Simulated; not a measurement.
# N on Ta(110): change of the work function, part 2 of 5

Aim: the work function of Ta(110) at several coverages of N (hollow site), and the dipole that each adsorbate carries.

Plane-wave DFT, PBEsol, built-in PAW (the session's first sound run).

So far, work function, upper face (eV): step 2 (the clean slab) 4.82.

### Step 3. Adsorbate added, k-mesh 4×4×1, coverage 0.111 ML

System of this step: Ta36N (N/Ta(110)). The cell holds 37 atoms: 36 Ta and 1 N. Its edges and angles: a = 8.600 Å, b = 8.600 Å, c = 26.638 Å, α = 90.0°, β = 90.0°, γ = 70.5°. Vacuum lies along c.

The clean slab as it ended is repeated in the plane and the adsorbate is set on one face; the cell's size fixes the coverage, and the k-mesh shrinks with it to keep the sampling density about even. Adsorbate and upper layers relax, since the dipole depends on the height.

Contents of input.yaml:

```yaml
crystal:
  lattice:
    - [7.0215703371, -4.965, 0.0]
    - [7.0215703371, 4.965, 0.0]
    - [0.0, 0.0, 26.6376893852]
  atoms:
    - { symbol: Ta, position: [0.0, 0.0, 0.3378671427] }
    - { symbol: Ta, position: [0.1666666667, 0.1666666667, 0.4257322504] }
    - { symbol: Ta, position: [0.0, 0.0, 0.5117699861] }
    - { symbol: Ta, position: [0.1666666667, 0.1666666667, 0.594194914] }
    - { symbol: Ta, position: [0.0, 0.3333333333, 0.3378671427] }
    - { symbol: Ta, position: [0.1666666667, 0.5, 0.4257322504] }
    - { symbol: Ta, position: [0.0, 0.3333333333, 0.5117699861] }
    - { symbol: Ta, position: [0.1666666667, 0.5, 0.594194914] }
    - { symbol: Ta, position: [0.0, 0.6666666667, 0.3378671427] }
    - { symbol: Ta, position: [0.1666666667, 0.8333333333, 0.4257322504] }
    - { symbol: Ta, position: [0.0, 0.6666666667, 0.5117699861] }
    - { symbol: Ta, position: [0.1666666667, 0.8333333333, 0.594194914] }
    - { symbol: Ta, position: [0.3333333333, 0.0, 0.3378671427] }
    - { symbol: Ta, position: [0.5, 0.1666666667, 0.4257322504] }
    - { symbol: Ta, position: [0.3333333333, 0.0, 0.5117699861] }
    - { symbol: Ta, position: [0.5, 0.1666666667, 0.594194914] }
    - { symbol: Ta, position: [0.3333333333, 0.3333333333, 0.3378671427] }
    - { symbol: Ta, position: [0.5, 0.5, 0.4257322504] }
    - { symbol: Ta, position: [0.3333333333, 0.3333333333, 0.5117699861] }
    - { symbol: Ta, position: [0.5, 0.5, 0.594194914] }
    - { symbol: Ta, position: [0.3333333333, 0.6666666667, 0.3378671427] }
    - { symbol: Ta, position: [0.5, 0.8333333333, 0.4257322504] }
    - { symbol: Ta, position: [0.3333333333, 0.6666666667, 0.5117699861] }
    - { symbol: Ta, position: [0.5, 0.8333333333, 0.594194914] }
    - { symbol: Ta, position: [0.6666666667, 0.0, 0.3378671427] }
    - { symbol: Ta, position: [0.8333333333, 0.1666666667, 0.4257322504] }
    - { symbol: Ta, position: [0.6666666667, 0.0, 0.5117699861] }
    - { symbol: Ta, position: [0.8333333333, 0.1666666667, 0.594194914] }
    - { symbol: Ta, position: [0.6666666667, 0.3333333333, 0.3378671427] }
    - { symbol: Ta, position: [0.8333333333, 0.5, 0.4257322504] }
    - { symbol: Ta, position: [0.6666666667, 0.3333333333, 0.5117699861] }
    - { symbol: Ta, position: [0.8333333333, 0.5, 0.594194914] }
    - { symbol: Ta, position: [0.6666666667, 0.6666666667, 0.3378671427] }
    - { symbol: Ta, position: [0.8333333333, 0.8333333333, 0.4257322504] }
    - { symbol: Ta, position: [0.6666666667, 0.6666666667, 0.5117699861] }
    - { symbol: Ta, position: [0.8333333333, 0.8333333333, 0.594194914] }
    - { symbol: "N", position: [0.28, 0.28, 0.6621328573] }
kpoints:
  mp_grid: { grid: [4, 4, 1] }
hamiltonian:
  xc: pbesol
scf:
  occupations: { method: fermi_dirac, width: 0.1 }
  convergence: { dr2_threshold: 1.0e-08 }
efield:
  axis: 3
  dipole_correction: true
  ramp_position: 0.97
  ramp_width: 0.06
relax:
  f_tol: 0.02
  max_steps: 60
  constraints:
    - { sites: [0, 1, 4, 5, 8, 9, 12, 13, 16, 17, 20, 21, 24, 25, 28, 29, 32, 33] }
output:
  bader: true
  write_potential: true
  write_density: true
  volumetric_format: npy
```

The run is started by

```console
dft run input.yaml --threads 4 --pin off --max-ram 12288MiB --backend cpu --events-out ev --progress --plain --runs-dir out
```

Numbers of over 12 decimals in the logs are rounded to 6 here.

The log of the run:

```text
[...]
Crystal: 37 atoms, lattice volume = 1857.291 Å³
Basis set: ecut = 420 eV, 36375 PW (Γ), exchange–correlation on 120×120×360 points (8 copies of the dense FFT grid, shifted against one another)
Bands: 284, of which v1, the nominal top of the filled ones, is band 237 counted from 1 (236 counted from 0)
Symmetry: 2 space group operations
[...]
k-points: 7 of 16 (time reversal used)
[...]
SCF iter   1: F=—  HF=-353389.815487 eV  |F-HF|=—  |Δ(HF+E_count)|=         —  Δρ=8.90e-3  dr2=2.07e1  ethr=1.77e-3  p=-0.182 e·Å  D=-1.77e-2 V/Å  ΔV_dip=0.47 eV  dr2_dipole=1.71e-1  V_vac-E_F(+/−)=5.66/5.19 eV  ⟨swp⟩=13.3  Hψ=10761  notcnv=0
[...]
SCF iter  10: F=-353389.111844 eV  HF=-353389.111844 eV  |F-HF|=1.30e-8  |Δ(HF+E_count)|=   3.65e-8  Δρ=2.36e-7  dr2=2.94e-9  ethr=2.11e-12  p=-0.164 e·Å  D=-1.60e-2 V/Å  ΔV_dip=0.43 eV  dr2_dipole=4.21e-12  V_vac-E_F(+/−)=5.33/4.91 eV  ⟨swp⟩=10.1  Hψ=13818  notcnv=0
SCF 1 converged in 10 iterations: F = -353389.111844 eV  dr2 = 2.94e-9
[...]
relax step   1: F+E_penalty+E_count = -353389.11184362 eV  Δ(F+E_penalty+E_count) = +0.000e0 eV  max|allowed force component| = 5.603e0 eV/Å  Δτ_max = 0.0000 Å  (10 SCF iters, accepted)
[...]
SCF iter   9: F=-353390.743030 eV  HF=-353390.743030 eV  |F-HF|=3.63e-8  |Δ(HF+E_count)|=   1.48e-7  Δρ=4.40e-7  dr2=6.75e-9  ethr=2.11e-12  p=-0.088 e·Å  D=-8.58e-3 V/Å  ΔV_dip=0.23 eV  dr2_dipole=2.66e-10  V_vac-E_F(+/−)=5.13/4.90 eV  ⟨swp⟩=9.3  Hψ=15819  notcnv=0
SCF 2 converged in 9 iterations: F = -353390.743030 eV  dr2 = 6.75e-9
relax step   2: F+E_penalty+E_count = -353390.74302997 eV  Δ(F+E_penalty+E_count) = -1.631e0 eV  max|allowed force component| = 5.112e0 eV/Å  Δτ_max = 0.1949 Å  (9 SCF iters, accepted)
SCF iter   1: F=—  HF=-353391.981517 eV  |F-HF|=—  |Δ(HF+E_count)|=         —  Δρ=4.69e-3  dr2=6.31e-1  ethr=1.83e-3  p=-0.088 e·Å  D=-8.58e-3 V/Å  ΔV_dip=0.23 eV  dr2_dipole=4.38e-2  V_vac-E_F(+/−)=5.12/4.89 eV  ⟨swp⟩=5.3  Hψ=4068  notcnv=0  defer=8
[...]
SCF iter   9: F=-353391.853859 eV  HF=-353391.853859 eV  |F-HF|=3.92e-8  |Δ(HF+E_count)|=   6.52e-8  Δρ=4.02e-7  dr2=9.09e-9  ethr=2.11e-12  p=-0.005 e·Å  D=-4.75e-4 V/Å  ΔV_dip=0.01 eV  dr2_dipole=3.02e-10  V_vac-E_F(+/−)=4.90/4.89 eV  ⟨swp⟩=11.0  Hψ=15855  notcnv=0
SCF 3 converged in 9 iterations: F = -353391.853859 eV  dr2 = 9.09e-9
relax step   3: F+E_penalty+E_count = -353391.85385856 eV  Δ(F+E_penalty+E_count) = -1.111e0 eV  max|allowed force component| = 2.948e0 eV/Å  Δτ_max = 0.1950 Å  (9 SCF iters, accepted)
[...]
relax step   4: F+E_penalty+E_count = -353392.35050057 eV  Δ(F+E_penalty+E_count) = -4.966e-1 eV  max|allowed force component| = 1.021e0 eV/Å  Δτ_max = 0.1949 Å  (9 SCF iters, accepted)
[...]
relax step   5: F+E_penalty+E_count = -353392.53813198 eV  Δ(F+E_penalty+E_count) = -1.876e-1 eV  max|allowed force component| = 1.738e-1 eV/Å  Δτ_max = 0.1948 Å  (9 SCF iters, accepted)
[...]
relax step   6: F+E_penalty+E_count = -353392.53950108 eV  Δ(F+E_penalty+E_count) = -1.369e-3 eV  max|allowed force component| = 2.119e-1 eV/Å  Δτ_max = 0.0959 Å  (9 SCF iters, accepted)
[...]
relax step   7: F+E_penalty+E_count = -353392.54742437 eV  Δ(F+E_penalty+E_count) = -7.923e-3 eV  max|allowed force component| = 1.752e-1 eV/Å  Δτ_max = 0.0976 Å  (9 SCF iters, accepted)
[...]
relax step   8: F+E_penalty+E_count = -353392.55356116 eV  Δ(F+E_penalty+E_count) = -6.137e-3 eV  max|allowed force component| = 4.011e-2 eV/Å  Δτ_max = 0.0277 Å  (8 SCF iters, accepted)
[...]
relax step   9: F+E_penalty+E_count = -353392.55388704 eV  Δ(F+E_penalty+E_count) = -3.259e-4 eV  max|allowed force component| = 2.217e-2 eV/Å  Δτ_max = 0.0126 Å  (7 SCF iters, accepted)
SCF iter   1: F=—  HF=-353392.555009 eV  |F-HF|=—  |Δ(HF+E_count)|=         —  Δρ=1.16e-4  dr2=1.39e-3  ethr=5.86e-7  p=0.055 e·Å  D=5.40e-3 V/Å  ΔV_dip=-0.14 eV  dr2_dipole=2.92e-5  V_vac-E_F(+/−)=4.75/4.90 eV  ⟨swp⟩=2.0  Hψ=3095  notcnv=0  defer=5
[...]
SCF iter   7: F=-353392.553960 eV  HF=-353392.553960 eV  |F-HF|=6.17e-9  |Δ(HF+E_count)|=   3.47e-8  Δρ=1.25e-7  dr2=4.65e-10  ethr=2.11e-12  p=0.056 e·Å  D=5.42e-3 V/Å  ΔV_dip=-0.14 eV  dr2_dipole=2.13e-11  V_vac-E_F(+/−)=4.75/4.90 eV  ⟨swp⟩=9.7  Hψ=12745  notcnv=0
SCF 10 converged in 7 iterations: F = -353392.553960 eV  dr2 = 4.65e-10
relax step  10: F+E_penalty+E_count = -353392.55396017 eV  Δ(F+E_penalty+E_count) = -7.313e-5 eV  max|allowed force component| = 9.843e-3 eV/Å  Δτ_max = 0.0026 Å  (7 SCF iters, accepted)
NSCF: frozen V_eff on 7 k-points
the search or the solves at the SCF's close seem to have found levels that the self-consistency loop had missed (the run counts 1). By its estimate they hold under 1e-12 electrons; where the run keeps them, the occupations were computed again with them
WARN: The output density's exchange-correlation potential varies sharply where the density is thin. Do not read a vacuum level from v_tot or v_xc, or from such a field of the output density. On a cell that repeats whose density bears no net charge and no dipole along the vacuum's axis use v_es (v_loc + v_h of the components); under efield.dipole_correction with no amplitude use v_es + v_field, which holds any externa [...]
SCF converged after 7 iterations
Free energy (F): -353392.553960 eV
[...]
Internal energy: -353390.991824 eV  (E = F + TS)
E sigma→0 (E₀):  -353391.772892 eV
Entropy (-TS):   -1.562136 eV (-42.220 meV/atom)
Fermi energy:    3.530728 eV
Dipole field:    D = 0.005422 V/Å  (p = 0.055650 e·Å, saw-weighted, corrected)
Work function:   Φ+ = 4.7512 eV   Φ− = 4.8956 eV
[...]
--- Forces (eV/Å), atoms counted from 1 ---
  atom   1  Ta     0.03500585    -0.00000000     0.71547590
  atom   2  Ta    -0.04829222     0.00000000    -0.56713922
  atom   3  Ta     0.00023536     0.00000000    -0.00083903
  atom   4  Ta     0.00156652     0.00000000     0.00186925
  atom   5  Ta    -0.00920004    -0.01709048     0.70219953
  atom   6  Ta    -0.02033956     0.03055898    -0.71837014
  atom   7  Ta     0.00052761     0.00265764     0.00074538
  atom   8  Ta    -0.00059414     0.00389797    -0.00194991
  atom   9  Ta     0.00024262    -0.01122397     0.73719774
  atom  10  Ta    -0.01636565    -0.02742777    -0.66099992
  atom  11  Ta    -0.00104660    -0.00009223     0.00095674
  atom  12  Ta     0.00019588     0.00019411     0.00302336
  atom  13  Ta    -0.00920004     0.01709048     0.70219953
  atom  14  Ta    -0.02033956    -0.03055898    -0.71837014
  atom  15  Ta     0.00052761    -0.00265764     0.00074538
  atom  16  Ta    -0.00059414    -0.00389797    -0.00194991
  atom  17  Ta    -0.00901305     0.00000000     0.66853337
  atom  18  Ta     0.01150807    -0.00000000    -0.82990194
  atom  19  Ta    -0.00246740    -0.00000000    -0.00984280
  atom  20  Ta     0.00264960     0.00000000     0.00322316
  atom  21  Ta    -0.00152233     0.00926548     0.73058433
  atom  22  Ta     0.07924220     0.03686398    -0.75478605
  atom  23  Ta     0.00241224     0.00217897     0.00021703
  atom  24  Ta     0.00029971    -0.00054880     0.00019278
  atom  25  Ta     0.00024262     0.01122397     0.73719774
  atom  26  Ta    -0.01636565     0.02742777    -0.66099992
  atom  27  Ta    -0.00104660     0.00009223     0.00095674
  atom  28  Ta     0.00019588    -0.00019411     0.00302336
  atom  29  Ta    -0.00152233    -0.00926548     0.73058433
  atom  30  Ta     0.07924220    -0.03686398    -0.75478605
  atom  31  Ta     0.00241224    -0.00217897     0.00021703
  atom  32  Ta     0.00029971     0.00054880     0.00019278
  atom  33  Ta    -0.01296634     0.00000000     0.74219220
  atom  34  Ta    -0.03982757     0.00000000    -0.80848169
  atom  35  Ta    -0.00163865    -0.00000000     0.00373410
  atom  36  Ta     0.00080033     0.00000000    -0.00043125
  atom  37  N     -0.00525952    -0.00000000     0.00358080
  max |Σ_I F_I| component: 5.40e-6 eV/Å
--- Band table (eV; the first three rows and the last of 7) ---
  k-point 0: bands = [... 233 lower, 3.4299, 3.4783, 3.4810, 3.4911, 3.5053, 3.6065, 3.6283, 3.8208, ... 43 higher]
  k-point 1: bands = [... 233 lower, 3.3781, 3.3888, 3.4887, 3.5136, 3.6166, 3.6748, 3.7118, 3.7558, ... 43 higher]
  k-point 2: bands = [... 233 lower, 3.3796, 3.4603, 3.4841, 3.5125, 3.5735, 3.5988, 3.6616, 3.6998, ... 43 higher]
  k-point 6: bands = [... 233 lower, 3.3645, 3.3930, 3.4107, 3.4856, 3.5492, 3.5640, 3.6055, 3.6242, ... 43 higher]
--- Relaxed structure (10 steps of the walk, 10 accepted, 0 SCFs on fresh bases) ---
  F+E_penalty+E_count = -353392.55396017 eV   max|allowed force component| = 9.843e-3 eV/Å
  atoms:
    - { symbol: Ta, position: [0.0, 0.0, 0.3378671427] }
    - { symbol: Ta, position: [0.1666666667, 0.1666666667, 0.425732] }
    - { symbol: Ta, position: [-0.000995153, -0.000995153, 0.512774] }
    - { symbol: Ta, position: [0.151404, 0.151404, 0.599139] }
    - { symbol: Ta, position: [0.0, 0.3333333333, 0.3378671427] }
    - { symbol: Ta, position: [0.166667, 0.5, 0.425732] }
    - { symbol: Ta, position: [0.000737403, 0.331147, 0.512769] }
    - { symbol: Ta, position: [0.167422, 0.490992, 0.596257] }
    - { symbol: Ta, position: [-5.551115123125783e-17, 0.666667, 0.3378671427] }
    - { symbol: Ta, position: [0.166667, 0.833333, 0.425732] }
    - { symbol: Ta, position: [-0.00208957, 0.668073, 0.511235] }
    - { symbol: Ta, position: [0.166169, 0.822047, 0.595476] }
    - { symbol: Ta, position: [0.3333333333, 0.0, 0.3378671427] }
    - { symbol: Ta, position: [0.5, 0.166667, 0.425732] }
    - { symbol: Ta, position: [0.331147, 0.000737403, 0.512769] }
    - { symbol: Ta, position: [0.490992, 0.167422, 0.596257] }
    - { symbol: Ta, position: [0.3333333333, 0.3333333333, 0.3378671427] }
    - { symbol: Ta, position: [0.5, 0.5, 0.425732] }
    - { symbol: Ta, position: [0.333196, 0.333196, 0.510190] }
    - { symbol: Ta, position: [0.505490, 0.505490, 0.593929] }
    - { symbol: Ta, position: [0.3333333333, 0.666667, 0.3378671427] }
    - { symbol: Ta, position: [0.5, 0.833333, 0.425732] }
    - { symbol: Ta, position: [0.332966, 0.665538, 0.511804] }
    - { symbol: Ta, position: [0.500350, 0.830777, 0.593537] }
    - { symbol: Ta, position: [0.666667, -5.551115123125783e-17, 0.3378671427] }
    - { symbol: Ta, position: [0.833333, 0.166667, 0.425732] }
    - { symbol: Ta, position: [0.668073, -0.00208957, 0.511235] }
    - { symbol: Ta, position: [0.822047, 0.166169, 0.595476] }
    - { symbol: Ta, position: [0.666667, 0.3333333333, 0.3378671427] }
    - { symbol: Ta, position: [0.833333, 0.5, 0.425732] }
    - { symbol: Ta, position: [0.665538, 0.332966, 0.511804] }
    - { symbol: Ta, position: [0.830777, 0.500350, 0.593537] }
    - { symbol: Ta, position: [0.6666666667, 0.6666666667, 0.3378671427] }
    - { symbol: Ta, position: [0.8333333333, 0.8333333333, 0.425732] }
    - { symbol: Ta, position: [0.666238, 0.666238, 0.511101] }
    - { symbol: Ta, position: [0.832819, 0.832819, 0.594372] }
    - { symbol: N, position: [0.280393, 0.280393, 0.632147] }
--- Bader charges: 37 sites ---
  site symbol  charge [e]  shift [e]
     0     Ta     -0.1009     0.0000
     1     Ta      0.1115     0.0000
     2     Ta      0.1014     0.0000
     3     Ta      0.4472     0.0011
     4     Ta     -0.1011     0.0000
     5     Ta      0.1012     0.0000
     6     Ta      0.1043     0.0000
     7     Ta      0.4345     0.0013
     8     Ta     -0.0970     0.0000
     9     Ta      0.0987     0.0000
    10     Ta      0.0994     0.0000
    11     Ta     -0.1775     0.0000
    12     Ta     -0.1011     0.0000
    13     Ta      0.1012     0.0000
    14     Ta      0.1043     0.0000
    15     Ta      0.4344     0.0013
    16     Ta     -0.1012     0.0000
    17     Ta      0.1077     0.0000
    18     Ta      0.0473     0.0000
    19     Ta     -0.0355     0.0000
    20     Ta     -0.0995     0.0000
    21     Ta      0.0974     0.0000
    22     Ta      0.0993     0.0000
    23     Ta     -0.1012     0.0000
    24     Ta     -0.0970     0.0000
    25     Ta      0.0986     0.0000
    26     Ta      0.0994     0.0000
    27     Ta     -0.1775     0.0000
    28     Ta     -0.0995     0.0000
    29     Ta      0.0974     0.0000
    30     Ta      0.0993     0.0000
    31     Ta     -0.1012     0.0000
    32     Ta     -0.1012     0.0000
    33     Ta      0.0821     0.0000
    34     Ta      0.1093     0.0000
    35     Ta     -0.1323     0.0000
    36      N     -1.4522     0.0037
  estimated error of the sums over rays = 8.1e-4 e
```

Wall time 30 min (4 threads of Arm Neoverse V1, shared host); peak memory 9.4 GiB; 2 h of CPU time.

This run has no spin polarisation although its electron count is odd.

Relaxation path:

```tsv
step	energy less that of the first step (eV)	largest force component (eV/Å)
1	0.0000	5.6028
2	-1.6312	5.1124
3	-2.7420	2.9480
4	-3.2387	1.0213
5	-3.4263	0.1738
6	-3.4277	0.2119
7	-3.4356	0.1752
8	-3.4417	0.0401
9	-3.4420	0.0222
10	-3.4421	0.0098
```

Forces are held to the 2 operations that the run works with; a distortion that breaks them can't arise in this run.

The atoms that moved most (Å):

```tsv
atom	dx	dy	dz	length
N37	0.006	0.000	-0.799	0.799
Ta4	-0.214	0.000	0.132	0.252
Ta28	-0.083	0.054	0.034	0.104
Ta12	-0.083	-0.054	0.034	0.104
Ta8	-0.058	-0.048	0.055	0.093
Ta16	-0.058	0.048	0.055	0.093
Ta20	0.077	0.000	-0.007	0.077
Ta19	-0.002	0.000	-0.042	0.042
```

The relaxed structure:

```
Ta N
1.0
     7.02157   -4.96500    0.00000
     7.02157    4.96500    0.00000
     0.00000    0.00000   26.63769
Ta N
36 1
Cartesian
  0.0000 0.0000 9.0000
  2.3405 0.0000 11.3405
  -0.0140 0.0000 13.6591
  2.1262 0.0000 15.9597
  2.3405 1.6550 9.0000
  4.6810 1.6550 11.3405
  2.3303 1.6405 13.6590
  4.6231 1.6065 15.8829
  4.6810 3.3100 9.0000
  7.0216 3.3100 11.3405
  4.6762 3.3274 13.6181
  6.9388 3.2564 15.8621
  2.3405 -1.6550 9.0000
  4.6810 -1.6550 11.3405
  2.3303 -1.6405 13.6590
  4.6231 -1.6065 15.8829
  4.6810 0.0000 9.0000
  7.0216 0.0000 11.3405
  4.6791 0.0000 13.5903
  7.0987 0.0000 15.8209
  7.0216 1.6550 9.0000
  9.3621 1.6550 11.3405
  7.0111 1.6512 13.6333
  9.3466 1.6406 15.8104
  4.6810 -3.3100 9.0000
  7.0216 -3.3100 11.3405
  4.6762 -3.3274 13.6181
  6.9388 -3.2564 15.8621
  7.0216 -1.6550 9.0000
  9.3621 -1.6550 11.3405
  7.0111 -1.6512 13.6333
  9.3466 -1.6406 15.8104
  9.3621 0.0000 9.0000
  11.7026 0.0000 11.3405
  9.3561 0.0000 13.6146
  11.6954 0.0000 15.8327
  3.9376 0.0000 16.8389
```

This step gave:

```yaml
energy_at_zero_smearing: -353391.7729 eV
work_function_upper_face: 4.751 eV
work_function_lower_face: 4.896 eV
dipole_along_the_normal: 0.05565 e·Å
step_between_the_vacuum_levels: -0.1444 eV
```

Running mean over 2.341 Å of the planar mean; the ramp of the sawtooth is left out. Table of electron's electrostatic potential energy less the Fermi level by z:

z (Å), electron's electrostatic potential energy less the Fermi level (eV) and a bar from the least value:
```
        4        4.9 ##############################
        5        4.9 ##############################
        6        4.7 ##############################
        7        3.1 ###########################
        8       -5.1 ###########
        9      -10.0 ##
       10       -9.9 ##
       11       -9.9 ##
       12      -10.2 #
       13      -10.2 ##
       14      -10.3 #
       15      -11.0 
       16      -10.3 #
       17       -4.1 #############
       18        3.2 ###########################
       19        4.6 #############################
       20        4.7 ##############################
       21        4.8 ##############################
       22        4.8 ##############################
       23        4.8 ##############################
```

The relaxation took 10 steps and lowered the energy by 3.4 eV; the largest force on the free atoms ends at 0.0098 eV/Å.

The covered face has 4.75 eV, -0.07 eV against the clean one; the bare back face has moved by -0.02 eV, a measure of how thin the slab is.

(Part 2 of 5 ends here.)

[Logs are printed without paths, hosts, clocks, repeated set-up lines and the standing remarks that a program may print on its own settings, such as how far it seeks lower states.]

[Hosts, paths, dates, database ids (printed as entryN), source tags and the programs' standing remarks are cut or masked in the printed files.]

[Maps of the electrostatic potential energy from the program leave out the sawtooth potential of an applied field or a dipole correction, so their vacuum need not be flat; planar profiles and work functions include it.]
